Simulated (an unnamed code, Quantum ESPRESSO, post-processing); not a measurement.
# 1T-TiTe2, 1 layer in a field-effect set-up, part 5 of 8

Wanted: induced charge and band edges of 1T-TiTe2, 1 layer beside a charged plate.

Quantum ESPRESSO 7.5; plane-wave DFT, LDA, GBRV ultrasoft pseudopotentials; geometry by the unnamed code with PAW datasets.

So far. Step 7 (Ground state: charge -0.0244 e against a gate): The run needed 14 iterations to bring the estimated error under 1e-07 Ry. Step 8 (Density by pp.x): The density integrates to 24.024 electrons, as the 24.02 of the input ask.

## 12. Valence density

File g2.rho.in:

```
&inputpp
  prefix = 'g2'
  outdir = './out'
  filplot = 'g2.rho.dat'
  plot_num = 0
/
```

On the command line:

```
$ OMP_NUM_THREADS=1 mpirun -n 4 pp.x -in g2.rho.in > g2.rho.out
```

This step gave:

* electrons by integration: 24.07 e

## 13. Potential by pp.x

The vacuum level is read from the electrostatic potential (plot_num = 11), averaged over planes.

File g2.pot.in:

```
&inputpp
  prefix = 'g2'
  outdir = './out'
  filplot = 'g2.pot.dat'
  plot_num = 11
/
```

On the command line:

```
$ OMP_NUM_THREADS=1 mpirun -n 4 pp.x -in g2.pot.in > g2.pot.out
```

## 14. Bands along a path: charge -0.0731 e against a gate

File g2.bands.in:

```
&control
  prefix = 'g2.bands'
  outdir = './out'
  pseudo_dir = './pseudo'
  calculation = 'bands'
  tefield = .true.
  dipfield = .true.
  gate = .true.
/
&system
  ibrav = 0
  nat = 3
  ntyp = 2
  ecutwfc = 40
  ecutrho = 200
  occupations = 'smearing'
  smearing = 'fd'
  degauss = 0.004
  edir = 3
  emaxpos = 0.213893
  eopreg = 0.01
  eamp = 0.0
  zgate = 0.225893
  block = .true.
  block_1 = 0.147999
  block_2 = 0.303787
  block_height = 2.0
  tot_charge = -0.0731
  nbnd = 18
/
&electrons
  conv_thr = 1e-07
  mixing_beta = 0.4
  electron_maxstep = 120
  mixing_mode = 'local-TF'
/
ATOMIC_SPECIES
  Te  127.6000  te_lda_v1.uspp.F.UPF
  Ti  47.8670  ti_lda_v1.4.uspp.F.UPF
CELL_PARAMETERS angstrom
  3.75510596084128 0.00000000000000 0.00000000000000
  -1.87755298042064 3.25201715599092 0.00000000000000
  0.00000000000000 0.00000000000000 25.67592165310000
ATOMIC_POSITIONS crystal
  Te  0.666666666667 0.333333333333 0.432178117795
  Ti  0.000000000000 -0.000000000000 0.500000000817
  Te  0.333333333333 0.666666666667 0.567821881388
K_POINTS crystal_b
4
  0.0000000000 0.0000000000 0.0000000000 14
  0.5000000000 0.0000000000 0.0000000000 14
  0.3333333333 0.3333333333 0.0000000000 14
  0.0000000000 0.0000000000 0.0000000000 1
```

On the command line:

```
$ cp -r out/g2.save out/g2.bands.save
$ cp out/g2.xml out/g2.bands.xml
$ OMP_NUM_THREADS=1 mpirun -n 4 pw.x -nk 4 -in g2.bands.in > g2.bands.out
```

The log of the run:

```text
[banner, memory and clock lines left out]
Program PWSCF v.7.5 starts
[citation notice left out]

[...]
Message from routine setup:
[...]
bravais-lattice index     =            0
     lattice parameter (alat)  =       7.0961  a.u.
     unit-cell volume          =    2115.9123 (a.u.)^3
     number of atoms/cell      =            3
     number of atomic types    =            2
     number of electrons       =        24.07
     number of Kohn-Sham states=           18
     kinetic-energy cutoff     =      40.0000  Ry
     charge density cutoff     =     200.0000  Ry
     Exchange-correlation=  SLA  PZ   NOGX NOGC
                           (   1   1   0   0   0   0   0)

[...]
PseudoPot. # 1 for Te read from file:
     ./pseudo/te_lda_v1.uspp.F.UPF
     Pseudo is Ultrasoft + core correction, Zval =  6.0
     Generated by new atomic code, or converted to UPF format
     Using radial grid of  891 points,  5 beta functions with:
                l(1) =   0
                l(2) =   0
                l(3) =   1
                l(4) =   1
                l(5) =   2
     Q(r) pseudized with  6 coefficients,  rinner =    1.800   1.800   1.800
                                                       1.800   1.800

     PseudoPot. # 2 for Ti read from file:
     ./pseudo/ti_lda_v1.4.uspp.F.UPF
     Pseudo is Ultrasoft + core correction, Zval = 12.0
     Generated by new atomic code, or converted to UPF format
     Using radial grid of  851 points,  6 beta functions with:
                l(1) =   0
                l(2) =   0
                l(3) =   1
                l(4) =   1
                l(5) =   2
                l(6) =   2
     Q(r) pseudized with  6 coefficients,  rinner =    1.000   1.000   1.000
                                                       1.000   1.000

     atomic species   valence    mass     pseudopotential
     Te                6.00   127.60000     Te( 1.00)
     Ti               12.00    47.86700     Ti( 1.00)

      6 Sym. Ops. (no inversion) found

                                    s                        frac. trans.

      isym =  1     identity

 cryst.   s( 1) = (     1          0          0      )
                  (     0          1          0      )
                  (     0          0          1      )

 cart.    s( 1) = (  1.0000000 -0.0000000  0.0000000 )
                  (  0.0000000  1.0000000  0.0000000 )
                  (  0.0000000  0.0000000  1.0000000 )

      isym =  2     120 deg rotation - cryst. axis [0,0,1]

 cryst.   s( 2) = (     0          1          0      )
                  (    -1         -1          0      )
                  (     0          0          1      )

 cart.    s( 2) = ( -0.5000000 -0.8660254  0.0000000 )
                  (  0.8660254 -0.5000000  0.0000000 )
                  (  0.0000000  0.0000000  1.0000000 )

      isym =  3     120 deg rotation - cryst. axis [0,0,-1]

 cryst.   s( 3) = (    -1         -1          0      )
                  (     1          0          0      )
                  (     0          0          1      )

 cart.    s( 3) = ( -0.5000000  0.8660254  0.0000000 )
                  ( -0.8660254 -0.5000000  0.0000000 )
                  (  0.0000000  0.0000000  1.0000000 )

      isym =  4     inv. 180 deg rotation - cart. axis [1,0,0]

 cryst.   s( 4) = (    -1          0          0      )
                  (     1          1          0      )
                  (     0          0          1      )

 cart.    s( 4) = ( -1.0000000 -0.0000000  0.0000000 )
                  (  0.0000000  1.0000000  0.0000000 )
                  (  0.0000000  0.0000000  1.0000000 )

      isym =  5     inv. 180 deg rotation - cryst. axis [0,1,0]

 cryst.   s( 5) = (     1          1          0      )
                  (     0         -1          0      )
                  (     0          0          1      )

 cart.    s( 5) = (  0.5000000  0.8660254  0.0000000 )
                  (  0.8660254 -0.5000000  0.0000000 )
                  (  0.0000000  0.0000000  1.0000000 )

      isym =  6     inv. 180 deg rotation - cryst. axis [1,1,0]

 cryst.   s( 6) = (     0         -1          0      )
                  (    -1          0          0      )
                  (     0          0          1      )

 cart.    s( 6) = (  0.5000000 -0.8660254  0.0000000 )
                  ( -0.8660254 -0.5000000  0.0000000 )
                  (  0.0000000  0.0000000  1.0000000 )

[...]
number of k points=    43  Fermi-Dirac smearing, width (Ry)=  0.0040
[...]
Dense  grid:   100971 G-vectors     FFT dimensions: (  32,  32, 225)

     Smooth grid:    72429 G-vectors     FFT dimensions: (  30,  30, 200)

     Adding charged plate to compensate the charge of the system - add_gatefield
     see PRB 89, 245406 (2014), works only for 2D systems perpendicular to z
                                i.e. 3rd lattice vector is (0,0,c)

        prefactor of the potential in [Ha a.u.]:    -0.010532
               position of the gate within cell:     0.22589
         ion-gate + gate-gate contribution to the total energy:    -4.811846
                         gate-gate contribution:     0.006226

        Adding potential to prevent charge spilling into region of the gate
        Potential is linearly increased and decreased within the first/last eopreg of block_size
        block_size =  0.15579 in units of unit cell length
        block_height =  2.00000 in Ry

     The potential is recalculated from file :
     ./out/g2.bands.save/charge-density

     negative rho (up, down):  4.087E-03 0.000E+00

     Adding external electric field

     Computed dipole along edir(3) :
        Elec. dipole         -1.5209 Ry au,         -3.8657 Debye
        Ion. dipole          -1.5242 Ry au,         -3.8742 Debye
        Dipole               -0.5612 Ry au,         -1.4265 Debye
        Dipole field         -0.0033 Ry au,

        Potential amp.        0.3202 Ry
        Total length         48.0353 bohr

     Starting wfcs are   18 randomized atomic wfcs

     Band Structure Calculation
     Davidson diagonalization with overlap

     Computing kpt #:     1  of    11 on this pool

     Computing kpt #:     2  of    11 on this pool

     Computing kpt #:     3  of    11 on this pool

     Computing kpt #:     4  of    11 on this pool

     Computing kpt #:     5  of    11 on this pool

     Computing kpt #:     6  of    11 on this pool

     Computing kpt #:     7  of    11 on this pool

     Computing kpt #:     8  of    11 on this pool

     Computing kpt #:     9  of    11 on this pool

     Computing kpt #:    10  of    11 on this pool

     Computing kpt #:    11  of    11 on this pool

     ethr =  4.15E-10,  avg # of iterations = 51.0

     End of band structure calculation

          k = 0.0000 0.0000 0.0000 (  8995 PWs)   bands (ev):

   -58.3392 -34.8928 -34.8928 -34.8616 -13.5233 -12.7215  -5.7310  -2.9857
    -2.9108  -2.9108  -1.0348  -1.0348  -1.0060  -0.3364  -0.3364   1.8880
     1.8880   2.7534

          k = 0.0357 0.0206 0.0000 (  9005 PWs)   bands (ev):

   -58.3392 -34.8934 -34.8929 -34.8615 -13.5093 -12.7123  -5.7148  -3.1375
    -2.9085  -2.7784  -1.1229  -1.0874  -1.0176  -0.3410  -0.2977   1.7819
     1.8669   2.7860

[...]
```

Read from the output:

| Property | Result |
| --- | --- |
| valence top, on the run's zero | -1.035 eV |
| conduction bottom, on the run's zero | -1.607 eV |

Band numbers count within the set of bands kept for display. The electronic bands at the labelled points (eV, zero at the Fermi level; # counts the bands kept):

```csv
point,#3,#4,#5,#6,#7,#8,#9,#10
Γ,-1.48,-1.48,0.39,0.39,0.42,1.09,1.09,3.31
halfway,-2.40,-1.49,-1.11,-0.49,0.11,1.22,1.36,2.16
M,-2.36,-1.82,-1.76,-0.67,-0.18,1.15,1.45,2.89
halfway,-2.48,-2.21,-1.97,-1.85,0.55,1.21,1.33,2.23
K,-3.62,-2.74,-2.04,-1.93,1.00,1.14,1.15,2.37
halfway,-2.67,-1.68,-1.52,-0.98,0.49,1.04,1.38,2.11
Γ,-1.48,-1.48,0.39,0.39,0.42,1.09,1.09,3.31
```

By band count these two levels touch or overlap: there is no gap, and they are no band edges.

## 15. Induced charge

The planar mean by z:

| z (Å) | planar mean (e/Å³) |
| --- | --- |
| 5.0 | -1.4e-7 |
| 5.5 | -4.3e-7 |
| 6.0 | -1.5e-6 |
| 6.5 | -5.8e-6 |
| 7.0 | -2.1e-5 |
| 7.5 | -5.4e-5 |
| 8.0 | 8.0e-5 |
| 8.5 | 5.8e-4 |
| 9.0 | 0.00161 |
| 9.5 | 0.00313 |
| 10.0 | 0.00373 |
| 10.5 | 0.00157 |
| 11.0 | 7.9e-4 |
| 11.5 | 7.5e-4 |
| 12.0 | 1.3e-4 |
| 12.5 | -8.7e-4 |
| 13.0 | -3.2e-4 |
| 13.5 | 4.3e-4 |
| 14.0 | 1.8e-4 |
| 14.5 | 1.4e-4 |
| 15.0 | 7.1e-5 |
| 15.5 | -7.6e-5 |
| 16.0 | -7.3e-5 |
| 16.5 | -3.9e-5 |
| 17.0 | -1.7e-5 |
| 17.5 | -6.8e-6 |
| 18.0 | -2.5e-6 |
| 18.5 | -8.4e-7 |
| 19.0 | -2.6e-7 |

Running integral, electrons below z against z:

z (Å), running integral, electrons below z (e/Å²) and a bar from the least value:
```
        5    0.00000 
        6    0.00000 
        7   -0.00001 
        8   -0.00003 
        9    0.00073 ####
       10    0.00383 ###################
       11    0.00557 ###########################
       12    0.00619 ##############################
       13    0.00572 ############################
       14    0.00596 #############################
       15    0.00609 ##############################
       16    0.00603 #############################
       17    0.00599 #############################
       18    0.00599 #############################
       19    0.00599 #############################
       20    0.00599 #############################
       21    0.00599 #############################
       22    0.00599 #############################
       23    0.00599 #############################
       24    0.00599 #############################
       25    0.00599 #############################
```

## 16. Ground state: charge -0.1461 e against a gate

File g3.in:

```
&control
  prefix = 'g3'
  outdir = './out'
  pseudo_dir = './pseudo'
  calculation = 'scf'
  tprnfor = .true.
  tefield = .true.
  dipfield = .true.
  gate = .true.
/
&system
  ibrav = 0
  nat = 3
  ntyp = 2
  ecutwfc = 40
  ecutrho = 200
  occupations = 'smearing'
  smearing = 'fd'
  degauss = 0.004
  edir = 3
  emaxpos = 0.213893
  eopreg = 0.01
  eamp = 0.0
  zgate = 0.225893
  block = .true.
  block_1 = 0.147999
  block_2 = 0.303787
  block_height = 2.0
  tot_charge = -0.1461
  nbnd = 18
/
&electrons
  conv_thr = 1e-07
  mixing_beta = 0.4
  electron_maxstep = 120
  mixing_mode = 'local-TF'
  startingpot = 'file'
/
ATOMIC_SPECIES
  Te  127.6000  te_lda_v1.uspp.F.UPF
  Ti  47.8670  ti_lda_v1.4.uspp.F.UPF
CELL_PARAMETERS angstrom
  3.75510596084128 0.00000000000000 0.00000000000000
  -1.87755298042064 3.25201715599092 0.00000000000000
  0.00000000000000 0.00000000000000 25.67592165310000
ATOMIC_POSITIONS crystal
  Te  0.666666666667 0.333333333333 0.432178117795
  Ti  0.000000000000 -0.000000000000 0.500000000817
  Te  0.333333333333 0.666666666667 0.567821881388
K_POINTS automatic
  12 12 1 0 0 0
```

On the command line:

```
$ cp -r out/g2.save out/g3.save
$ OMP_NUM_THREADS=1 mpirun -n 4 pw.x -nk 4 -in g3.in > g3.out
```

The log of the run:

```text
[banner, memory and clock lines left out]
Program PWSCF v.7.5 starts
[...]
Message from routine setup:
[...]
number of electrons       =        24.15
     number of Kohn-Sham states=           18
     kinetic-energy cutoff     =      40.0000  Ry
     charge density cutoff     =     200.0000  Ry
[...]
number of k points=    19  Fermi-Dirac smearing, width (Ry)=  0.0040
[...]
Dense  grid:   100971 G-vectors     FFT dimensions: (  32,  32, 225)
[...]
The initial density is read from file :
[...]
negative rho (up, down):  4.099E-03 0.000E+00
[...]
Starting wfcs are   18 randomized atomic wfcs
[...]
negative rho (up, down):  9.593E-03 0.000E+00
[...]
estimated scf accuracy    <       0.61715447 Ry
[...]
negative rho (up, down):  2.329E-02 0.000E+00
[...]
estimated scf accuracy    <       0.29929995 Ry
[...]
negative rho (up, down):  2.472E-02 0.000E+00
[...]
estimated scf accuracy    <       0.01298545 Ry
[...]
negative rho (up, down):  2.365E-02 0.000E+00
[...]
estimated scf accuracy    <       0.00325752 Ry
[...]
negative rho (up, down):  2.077E-02 0.000E+00
[...]
estimated scf accuracy    <       0.00364013 Ry
[...]
negative rho (up, down):  1.556E-02 0.000E+00
[...]
estimated scf accuracy    <       0.00110356 Ry
[...]
negative rho (up, down):  1.259E-02 0.000E+00
[...]
estimated scf accuracy    <       0.00080083 Ry
[...]
negative rho (up, down):  9.152E-03 0.000E+00
[...]
estimated scf accuracy    <       0.00065149 Ry
[...]
negative rho (up, down):  7.505E-03 0.000E+00
[...]
estimated scf accuracy    <       0.00040093 Ry
[...]
negative rho (up, down):  5.775E-03 0.000E+00
[...]
estimated scf accuracy    <       0.00132106 Ry
[...]
negative rho (up, down):  4.928E-03 0.000E+00
[...]
estimated scf accuracy    <       0.00004269 Ry
[...]
negative rho (up, down):  4.155E-03 0.000E+00
[...]
estimated scf accuracy    <       0.00001800 Ry
[...]
negative rho (up, down):  4.130E-03 0.000E+00
[...]
estimated scf accuracy    <       0.00000215 Ry
[...]
negative rho (up, down):  4.043E-03 0.000E+00
[...]
estimated scf accuracy    <       0.00000275 Ry
[...]
negative rho (up, down):  4.028E-03 0.000E+00
[...]
Total length         48.0353 bohr
[...]
estimated scf accuracy    <       0.00000018 Ry
[...]
negative rho (up, down):  4.002E-03 0.000E+00
[...]
Computed dipole along edir(3) :
[...]
Dipole               -1.0926 Ry au,         -2.7770 Debye
        Dipole field         -0.0065 Ry au,
        Potential amp.        0.6234 Ry
        Total length         48.0353 bohr
[...]
the Fermi energy is    -0.9977 ev
!    total energy              =    -180.61098976 Ry
     estimated scf accuracy    <       0.00000006 Ry
     smearing contrib. (-TS)   =      -0.00100438 Ry
     internal energy E=F+TS    =    -180.60998538 Ry
[...]
one-electron contribution =    -957.34026793 Ry
     hartree contribution      =     480.39408357 Ry
     xc contribution           =     -46.73238491 Ry
     ewald contribution        =     352.65375119 Ry
     electric field correction =       0.00708919 Ry
     gate field correction     =      -9.59225650 Ry
     convergence has been achieved in  16 iterations
     negative rho (up, down):  4.002E-03 0.000E+00
[...]
Total force =     0.029003     Total SCF correction =     0.000739
[...]
```

Numbers from this step:

- Fermi energy: -0.9977 eV

## 17. Density by pp.x

File g3.rho.in:

```
&inputpp
  prefix = 'g3'
  outdir = './out'
  filplot = 'g3.rho.dat'
  plot_num = 0
/
```

On the command line:

```
$ OMP_NUM_THREADS=1 mpirun -n 4 pp.x -in g3.rho.in > g3.rho.out
```

Numbers from this step:

- electrons by integration: 24.15 e

(Part 5 of 8 ends here.)

[Logs are printed without paths, hosts, clocks, repeated set-up lines and the standing remarks that a program may print on its own settings, such as how far it seeks lower states.]

[Hosts, paths, dates, database ids (printed as entryN), source tags and the programs' standing remarks are cut or masked in the printed files.]

[Maps of the electrostatic potential energy from the unnamed code leave out the sawtooth potential of an applied field or a dipole correction, so their vacuum need not be flat; planar profiles and work functions include it.]
